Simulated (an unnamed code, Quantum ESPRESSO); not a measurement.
## Mode couplings of Al (Fm-3m) in a second program

Wanted: phonons, linewidths and couplings of Al (Fm-3m) from a second program.

Program: the unnamed code and Quantum ESPRESSO 7.5. Level of theory: DFT PBE, scalar-relativistic, plane waves, PAW, in the first sound run; inputs show where later runs differ. Results are calculated unless marked as measured.

## 1. The structure

The structure is cubic, space group Fm-3m (No. 225). The conventional cell has a = 4.050 Å, b = 4.050 Å, c = 4.050 Å, α = 90.00°, β = 90.00°, γ = 90.00°. Nearest to Al lie 12 Al at 2.86 Å.

## 2. Relaxation

Lattice constant and positions set the bands and the force constants, so the cell is relaxed first.

input.yaml reads:

```yaml
crystal:
  lattice:
    - [0.0, 2.024805, 2.024805]
    - [2.024805, 0.0, 2.024805]
    - [2.024805, 2.024805, 0.0]
  atoms:
    - { symbol: Al, position: [0.0, 0.0, 0.0] }
kpoints:
  mp_grid: { grid: [12, 12, 12] }
hamiltonian:
  xc: pbe
scf:
  occupations: { method: gaussian, width: 0.1 }
output:
  forces: true
  stress: true
  eigenvalues: true
relax:
  adjacent_minimum: "off"
  f_tol: 0.005
  max_steps: 80
  cell: { stress_tol: 0.05 }
```

Run with:

```sh
$ dft run input.yaml --threads 4 --pin off --max-ram 8192MiB --backend cpu --events-out ev --progress --plain --runs-dir out
```

Numbers of over 12 decimals in the logs are rounded to 6 here.

Output:

```text
[the first part of the log is left out]
  E_local      = 9.845108  (includes V_loc(G=0)·N_el)
  E_nonlocal   = 10.334914
  E_hartree    = 0.104552
  E_xc         = -39.719159
  E_vxc        = -28.939139  (∫ρ·V_xc dr)
  E_paw        = -467.335758  (= ΣΔE_a)
  E_vpaw       = -3.659708  (= ΣTr[D̂ρ^β])
  E_aug_tail   = -0.000002  (compensation charges beyond the density's cutoff)
  E_ewald      = -73.459896
  E_smearing   = -0.001609  (= −TS)
  E_closure    = 0.000000  (closes the sum)
  Σ components = -537.510982   (vs F -537.510982, Δ=0.00e0)
--- Forces (eV/Å), atoms counted from 1 ---
  atom   1  Al     0.00000000     0.00000000     0.00000000
  max |Σ_I F_I| component: 1.44e-32 eV/Å
--- Stress (GPa, compression-positive) ---
       -0.002916      -0.000000       0.000000
        0.000000      -0.002916       0.000000
        0.000000      -0.000000      -0.002916
  P = ⅓ Tr σ = -0.0029 GPa (-0.029 kbar)
--- Band table (eV; the first three rows and the last of 72) ---
  k-point 0: bands = ["-3.1904", "20.4309", "20.4309", "20.4309", "22.0083", "22.0083"]
  k-point 1: bands = ["-3.0020", "17.8742", "19.8930", "19.8930", "22.6550", "22.8301"]
  k-point 2: bands = ["-2.4385", "14.5370", "19.2119", "19.2119", "22.4711", "23.8539"]
  k-point 71: bands = ["7.0789", "7.0789", "8.0895", "9.0179", "23.6507", "23.6507"]
--- Relaxed structure (3 steps of the walk, 3 accepted, 1 SCFs on fresh bases) ---
  F+E_penalty+E_count = -537.51098192 eV   max|allowed force component| = 0.000e0 eV/Å   (the final SCF, on the basis selected at the relaxed cell)
  cell:  # Å, volume = 16.5372 Å³
    - [0, 2.022136, 2.022136]
    - [2.022136, 0, 2.022136]
    - [2.022136, 2.022136, 0]
  atoms:
    - { symbol: Al, position: [0.0, 0.0, 0.0] }
```

Run time: 0.75 s. Hardware: 4 threads of Arm Neoverse V2, shared host; peak memory 0.25 GiB.

Relaxation path:

```tsv
step	energy less that of the first step (eV)	largest force component (eV/Å)	pressure (GPa)	volume (Å³)
1	0.0000	0.0000	-0.32	16.60
2	-0.0001	0.0000	0.06	16.52
3	-0.0001	0.0000	0.00	16.54
4	-0.0001	0.0000	0.00	16.54
```

The log counts 1 steps on a newly chosen plane-wave basis, not all of them marked here; energy and pressure can jump at such steps.

```tsv
conventional cell, symmetrised	before	after	change
a (Å)	4.050	4.044	-0.1 %
b (Å)	4.050	4.044	-0.1 %
c (Å)	4.050	4.044	-0.1 %
volume (Å³/atom)	16.60	16.54	-0.4 %
```

The relaxed structure:

```xyz
1
Lattice="0.0000 2.0221 2.0221 2.0221 0.0000 2.0221 2.0221 2.0221 0.0000" Properties=species:S:1:pos:R:3 pbc="T T T"
Al    0.0000    0.0000    0.0000
```

This step gave:

```yaml
pressure: -0.002916 GPa
volume_per_atom: 16.54 Å³
metallic_on_mesh: yes
gap_on_the_k_mesh: 0 eV
```

The largest force is now zero by symmetry and the largest stress component 0.0029 GPa.

## 3. Second program, ground state

ph.x needs a tightly converged ground state on the same k mesh; the cell is that of the step before.

This step: DFT PBE, scalar-relativistic, plane waves, GBRV ultrasoft pseudopotentials (Quantum ESPRESSO 7.5).

pw.in reads:

```
&CONTROL
  calculation = 'scf'
  prefix      = 'x'
  outdir      = './tmp'
  pseudo_dir  = './pseudo'
  tprnfor     = .true.
  tstress     = .true.
/
&SYSTEM
  ibrav       = 0
  nat         = 1
  ntyp        = 1
  ecutwfc     = 45.0
  ecutrho     = 360.0
  occupations = 'smearing'
  smearing    = 'fd'
  degauss     = 0.00734986
  nbnd        = 8
/
&ELECTRONS
  conv_thr    = 1.0d-11
  mixing_beta = 0.5
/
ATOMIC_SPECIES
 Al     26.9815  Al.upf
CELL_PARAMETERS angstrom
     0.000000000    2.022135654    2.022135654
     2.022135654    0.000000000    2.022135654
     2.022135654    2.022135654    0.000000000
ATOMIC_POSITIONS crystal
 Al     0.000000000   0.000000000   0.000000000
K_POINTS automatic
 12 12 12 0 0 0
```

Run with:

```sh
$ OMP_NUM_THREADS=1 mpirun -n 4 pw.x -nk 4 -in pw.in > pw.x.log
```

Output:

```text
Program PWSCF v.7.5

     This program is part of the open-source Quantum ESPRESSO suite
     for quantum simulation of materials; please cite
         "P. Giannozzi et al., J. Phys.:Condens. Matter 21 395502 (2009);
         "P. Giannozzi et al., J. Phys.:Condens. Matter 29 465901 (2017);
         "P. Giannozzi et al., J. Chem. Phys. 152 154105 (2020);
     in publications or presentations arising from this work. More details at

     Message from routine setup:
     using ibrav=0 with symmetry is DISCOURAGED, use correct ibrav instead

     G-vector sticks info
     --------------------
     sticks:   dense  smooth     PW     G-vecs:    dense   smooth      PW
     Sum         733     361    121                12939     4573     893

     Using Slab Decomposition

     bravais-lattice index     =            0
     lattice parameter (alat)  =       5.4041  a.u.
     unit-cell volume          =     111.5983 (a.u.)^3
     number of atoms/cell      =            1
     number of atomic types    =            1
     number of electrons       =         3.00
     number of Kohn-Sham states=            8
     kinetic-energy cutoff     =      45.0000  Ry
     charge density cutoff     =     360.0000  Ry
     scf convergence threshold =      1.0E-11
     mixing beta               =       0.5000
     number of iterations used =            8  plain     mixing
     Exchange-correlation= SLA  PW   PBE  PBE
                           (   1   4   3   4   0   0   0)

     celldm(1)=   5.404110  celldm(2)=   0.000000  celldm(3)=   0.000000
     celldm(4)=   0.000000  celldm(5)=   0.000000  celldm(6)=   0.000000

     crystal axes: (cart. coord. in units of alat)
               a(1) = (   0.000000   0.707107   0.707107 )
               a(2) = (   0.707107   0.000000   0.707107 )
               a(3) = (   0.707107   0.707107   0.000000 )

     reciprocal axes: (cart. coord. in units 2 pi/alat)
               b(1) = ( -0.707107  0.707107  0.707107 )
               b(2) = (  0.707107 -0.707107  0.707107 )
               b(3) = (  0.707107  0.707107 -0.707107 )

     PseudoPot. # 1 for Al read from file:
     ./pseudo/Al.upf
     Pseudo is Ultrasoft + core correction, Zval =  3.0
     Using radial grid of  893 points,  3 beta functions with:
                l(1) =   0
                l(2) =   1
                l(3) =   2
     Q(r) pseudized with  8 coefficients,  rinner =    0.900   0.900   0.900
                                                       0.900   0.900

     atomic species   valence    mass     pseudopotential
     Al                3.00    26.98150     Al( 1.00)

     48 Sym. Ops., with inversion, found

   Cartesian axes

     site n.     atom                  positions (alat units)
         1        Al     tau(   1) = (   0.0000000   0.0000000   0.0000000  )

     number of k points=    72  Fermi-Dirac smearing, width (Ry)=  0.0073
                       cart. coord. in units 2pi/alat
        k(    1) = (   0.0000000   0.0000000   0.0000000), wk =   0.0011574
        k(    2) = (   0.0589256   0.0589256  -0.0589256), wk =   0.0092593
        k(    3) = (   0.1178511   0.1178511  -0.1178511), wk =   0.0092593
        k(    4) = (   0.1767767   0.1767767  -0.1767767), wk =   0.0092593
        k(    5) = (   0.2357023   0.2357023  -0.2357023), wk =   0.0092593
        k(    6) = (   0.2946278   0.2946278  -0.2946278), wk =   0.0092593
        k(    7) = (  -0.3535534  -0.3535534   0.3535534), wk =   0.0046296
        k(    8) = (   0.1178511   0.0000000  -0.0000000), wk =   0.0069444
        k(    9) = (   0.1767767   0.0589256  -0.0589256), wk =   0.0277778
        k(   10) = (   0.2357023   0.1178511  -0.1178511), wk =   0.0277778
        k(   11) = (   0.2946278   0.1767767  -0.1767767), wk =   0.0277778
        k(   12) = (   0.3535534   0.2357023  -0.2357023), wk =   0.0277778
        k(   13) = (  -0.2946278  -0.4124790   0.4124790), wk =   0.0277778
        k(   14) = (  -0.2357023  -0.3535534   0.3535534), wk =   0.0277778
        k(   15) = (  -0.1767767  -0.2946278   0.2946278), wk =   0.0277778
        k(   16) = (  -0.1178511  -0.2357023   0.2357023), wk =   0.0277778
[...]
k(   65) = (  -0.2357023  -0.4714045   0.7071068), wk =   0.0277778
        k(   66) = (  -0.1767767  -0.4124790   0.6481812), wk =   0.0555556
        k(   67) = (  -0.1178511  -0.3535534   0.5892557), wk =   0.0277778
        k(   68) = (  -0.1178511  -0.4714045   0.7071068), wk =   0.0277778
        k(   69) = (  -0.0589256  -0.4124790   0.6481812), wk =   0.0555556
        k(   70) = (   0.0000000  -0.3535534   0.5892557), wk =   0.0277778
        k(   71) = (  -0.7071068   0.2357023   0.0000000), wk =   0.0138889
        k(   72) = (  -0.7071068   0.3535534   0.0000000), wk =   0.0069444

     Dense  grid:    12939 G-vectors     FFT dimensions: (  36,  36,  36)

     Smooth grid:     4573 G-vectors     FFT dimensions: (  24,  24,  24)

     Initial potential from superposition of free atoms

     starting charge       2.9975, renormalised to       3.0000
     Starting wfcs are    4 randomized atomic wfcs +    4 random wfcs

     Self-consistent Calculation

     iteration #  1     ecut=    45.00 Ry     beta= 0.50
     Davidson diagonalization with overlap
     ethr =  1.00E-02,  avg # of iterations =  6.0

     Threshold (ethr) on eigenvalues was too large:
     Diagonalizing with lowered threshold

     Davidson diagonalization with overlap
     ethr =  2.05E-04,  avg # of iterations =  1.8

     total energy              =      -6.70904409 Ry
     estimated scf accuracy    <       0.00611633 Ry

     iteration #  2     ecut=    45.00 Ry     beta= 0.50
     Davidson diagonalization with overlap
     ethr =  2.04E-04,  avg # of iterations =  1.0

     total energy              =      -6.70867412 Ry
     estimated scf accuracy    <       0.00129817 Ry

     iteration #  3     ecut=    45.00 Ry     beta= 0.50
     Davidson diagonalization with overlap
     ethr =  4.33E-05,  avg # of iterations =  1.5

     total energy              =      -6.70872077 Ry
     estimated scf accuracy    <       0.00000347 Ry

     iteration #  4     ecut=    45.00 Ry     beta= 0.50
     Davidson diagonalization with overlap
     ethr =  1.16E-07,  avg # of iterations =  3.5

     total energy              =      -6.70872122 Ry
     estimated scf accuracy    <       0.00000004 Ry

     iteration #  5     ecut=    45.00 Ry     beta= 0.50
     Davidson diagonalization with overlap
     ethr =  1.19E-09,  avg # of iterations =  1.4

     total energy              =      -6.70872122 Ry
     estimated scf accuracy    <          6.1E-10 Ry

     iteration #  6     ecut=    45.00 Ry     beta= 0.50
     Davidson diagonalization with overlap
     ethr =  2.02E-11,  avg # of iterations =  1.4

     End of self-consistent calculation

          k = 0.0000 0.0000 0.0000 (   537 PWs)   bands (ev):

    -3.2694  20.4850  20.4850  20.4850  21.7584  21.7584  21.7584  24.3296

          k = 0.0589 0.0589-0.0589 (   555 PWs)   bands (ev):

    -3.0808  17.8472  19.8754  19.8754  22.4804  22.6443  22.6443  26.1115

          k = 0.1179 0.1179-0.1179 (   564 PWs)   bands (ev):

    -2.5163  14.5077  19.1646  19.1646  22.3129  23.6944  23.6944  25.0902

          k = 0.1768 0.1768-0.1768 (   570 PWs)   bands (ev):

    -1.5795  11.3193  18.7209  18.7209  22.0879  22.5173  22.5173  26.4521

          k = 0.2357 0.2357-0.2357 (   562 PWs)   bands (ev):

    -0.2770   8.3804  18.5801  18.5801  21.1492  21.1492  22.0654  25.0330

          k = 0.2946 0.2946-0.2946 (   577 PWs)   bands (ev):

     1.3816   5.7315  18.7487  18.7487  20.0484  20.0484  22.3341  23.8375

          k =-0.3536-0.3536 0.3536 (   568 PWs)   bands (ev):

     3.2707   3.5112  19.1474  19.1474  19.3365  19.3365  22.8713  22.9824

          k = 0.1179 0.0000-0.0000 (   556 PWs)   bands (ev):

    -3.0180  18.7249  18.7249  19.0707  21.1919  23.8654  23.8654  24.5610

          k = 0.1768 0.0589-0.0589 (   564 PWs)   bands (ev):

    -2.5789  15.7074  17.8497  19.1351  21.5472  22.6455  24.2676  25.1965

          k = 0.2357 0.1179-0.1179 (   568 PWs)   bands (ev):

    -1.7665  12.4901  17.2811  18.7824  20.5541  23.3886  24.2012  24.7408

          k = 0.2946 0.1768-0.1768 (   571 PWs)   bands (ev):

    -0.5863   9.4768  17.0264  18.5838  19.0195  23.3916  23.8803  25.5975

          k = 0.3536 0.2357-0.2357 (   580 PWs)   bands (ev):

     0.9532   6.7351  17.0882  17.7687  18.6792  22.2213  24.0331  25.3874

          k =-0.2946-0.4125 0.4125 (   570 PWs)   bands (ev):

     2.8351   4.3034  16.8349  17.4674  19.0929  21.3334  24.1148  24.8248

          k =-0.2357-0.3536 0.3536 (   573 PWs)   bands (ev):

     2.1725   5.0755  16.2262  18.1620  19.8295  20.7522  23.6089  25.4009

          k =-0.1768-0.2946 0.2946 (   577 PWs)   bands (ev):

     0.4009   7.6144  15.9470  19.1593  20.4921  20.8789  23.2567  26.3621

          k =-0.1179-0.2357 0.2357 (   572 PWs)   bands (ev):

    -1.0201  10.4466  16.0007  20.2721  20.7199  22.2145  23.1635  25.7756

          k =-0.0589-0.1768 0.1768 (   566 PWs)   bands (ev):

[...]
k =-0.0000-0.1179 0.1179 (   559 PWs)   bands (ev):

[...]
k = 0.2357 0.0000-0.0000 (   564 PWs)   bands (ev):

[...]
k = 0.2946 0.0589-0.0589 (   574 PWs)   bands (ev):

[...]
k = 0.3536 0.1179-0.1179 (   566 PWs)   bands (ev):

[...]
k = 0.4125 0.1768-0.1768 (   573 PWs)   bands (ev):

[...]
k =-0.2357-0.4714 0.4714 (   574 PWs)   bands (ev):

[...]
k =-0.1768-0.4125 0.4125 (   568 PWs)   bands (ev):

[...]
k =-0.1179-0.3536 0.3536 (   575 PWs)   bands (ev):

[...]
k =-0.0589-0.2946 0.2946 (   570 PWs)   bands (ev):

[...]
k = 0.0000-0.2357 0.2357 (   564 PWs)   bands (ev):

[...]
k = 0.3536 0.0000 0.0000 (   576 PWs)   bands (ev):

[...]
k = 0.4125 0.0589-0.0589 (   570 PWs)   bands (ev):

[...]
k = 0.4714 0.1179-0.1179 (   572 PWs)   bands (ev):

[...]
k =-0.1768-0.5303 0.5303 (   562 PWs)   bands (ev):

[...]
k =-0.1179-0.4714 0.4714 (   566 PWs)   bands (ev):

[...]
k =-0.0589-0.4125 0.4125 (   566 PWs)   bands (ev):

[...]
k = 0.0000-0.3536 0.3536 (   574 PWs)   bands (ev):

[...]
k = 0.4714 0.0000-0.0000 (   576 PWs)   bands (ev):

[...]
k = 0.5303 0.0589-0.0589 (   571 PWs)   bands (ev):

[...]
k =-0.1179-0.5893 0.5893 (   572 PWs)   bands (ev):

[...]
k =-0.0589-0.5303 0.5303 (   567 PWs)   bands (ev):

[...]
k = 0.5893 0.0000-0.0000 (   560 PWs)   bands (ev):

[...]
k = 0.0000-0.5893 0.5893 (   572 PWs)   bands (ev):

[...]
k =-0.7071 0.0000 0.0000 (   588 PWs)   bands (ev):

[...]
k = 0.2357 0.1179 0.0000 (   563 PWs)   bands (ev):

[...]
k = 0.2946 0.1768-0.0589 (   569 PWs)   bands (ev):

[...]
k = 0.3536 0.2357-0.1179 (   571 PWs)   bands (ev):

[...]
k = 0.3536 0.1179 0.0000 (   569 PWs)   bands (ev):

[...]
k = 0.4125 0.1768-0.0589 (   572 PWs)   bands (ev):

[...]
k = 0.0000-0.2357 0.3536 (   572 PWs)   bands (ev):

[...]
k = 0.4714 0.1179-0.0000 (   574 PWs)   bands (ev):

[...]
k =-0.1179-0.5893 0.7071 (   573 PWs)   bands (ev):

[...]
k =-0.0589-0.5303 0.6482 (   573 PWs)   bands (ev):

[...]
k =-0.0000-0.4714 0.5893 (   574 PWs)   bands (ev):

[...]
k =-0.7071 0.1179-0.0000 (   578 PWs)   bands (ev):

[...]
k =-0.2357-0.4714 0.7071 (   566 PWs)   bands (ev):

     1.6832   9.5956  11.0314  13.2262  20.6422  22.1452  24.1659  30.7034

          k =-0.1768-0.4125 0.6482 (   564 PWs)   bands (ev):

     3.3134   7.5150  10.6576  12.0540  21.3998  22.8119  24.4761  29.8629

          k =-0.1179-0.3536 0.5893 (   564 PWs)   bands (ev):

     5.1427   5.4124  10.8954  11.4203  21.7721  22.2886  26.6188  27.7307

          k =-0.1179-0.4714 0.7071 (   568 PWs)   bands (ev):

     3.8380   8.8990   9.6112  10.5286  19.9823  21.6509  25.9848  30.5807

          k =-0.0589-0.4125 0.6482 (   567 PWs)   bands (ev):

     5.6157   7.0363   8.7913  10.3189  20.9995  23.7553  25.1321  27.8064

          k = 0.0000-0.3536 0.5893 (   567 PWs)   bands (ev):

     5.0294   7.2705   8.7102  10.9737  21.7907  23.8249  24.9306  27.3401

          k =-0.7071 0.2357 0.0000 (   568 PWs)   bands (ev):

     5.8728   7.2408   8.6666  10.2041  19.7598  21.4688  27.7975  28.6991

          k =-0.7071 0.3536 0.0000 (   560 PWs)   bands (ev):

     7.0377   7.0377   8.0738   8.9449  23.6128  23.6128  24.0006  26.0487

     the Fermi energy is     7.7841 ev

!    total energy              =      -6.70872122 Ry
     estimated scf accuracy    <          7.0E-13 Ry
     smearing contrib. (-TS)   =      -0.00092630 Ry
     internal energy E=F+TS    =      -6.70779492 Ry

     The total energy is F=E-TS. E is the sum of the following terms:
     one-electron contribution =       2.97536766 Ry
     hartree contribution      =       0.00834832 Ry
     xc contribution           =      -4.29230816 Ry
     ewald contribution        =      -5.39920274 Ry

     convergence has been achieved in   6 iterations

     Forces acting on atoms (cartesian axes, Ry/au):

     atom    1 type  1   force =     0.00000000    0.00000000    0.00000000

     Total force =     0.000000     Total SCF correction =     0.000000

     Computing stress (Cartesian axis) and pressure

          total   stress  (Ry/bohr**3)                   (kbar)     P=       -0.66
  -0.00000446   0.00000000  -0.00000000           -0.66        0.00       -0.00
   0.00000000  -0.00000446   0.00000000            0.00       -0.66        0.00
  -0.00000000   0.00000000  -0.00000446           -0.00        0.00       -0.66

     Writing all to output data dir ./tmp/x.save/ :
     XML data file, charge density, pseudopotentials, collected wavefunctions

   JOB DONE.
```

Hardware: 4 MPI ranks.

Numbers from this step:

| Property | Result |
| --- | --- |
| pressure | -0.066 GPa |

With these potentials, mesh and smearing the cell is at -0.066 GPa.

[end of part 1 of 4]

[Logs are printed without paths, hosts, clocks, repeated set-up lines and the standing remarks that a program may print on its own settings, such as how far it seeks lower states.]

[Hosts, paths, dates, database ids (printed as entryN), source tags and the programs' standing remarks are cut or masked in the printed files.]
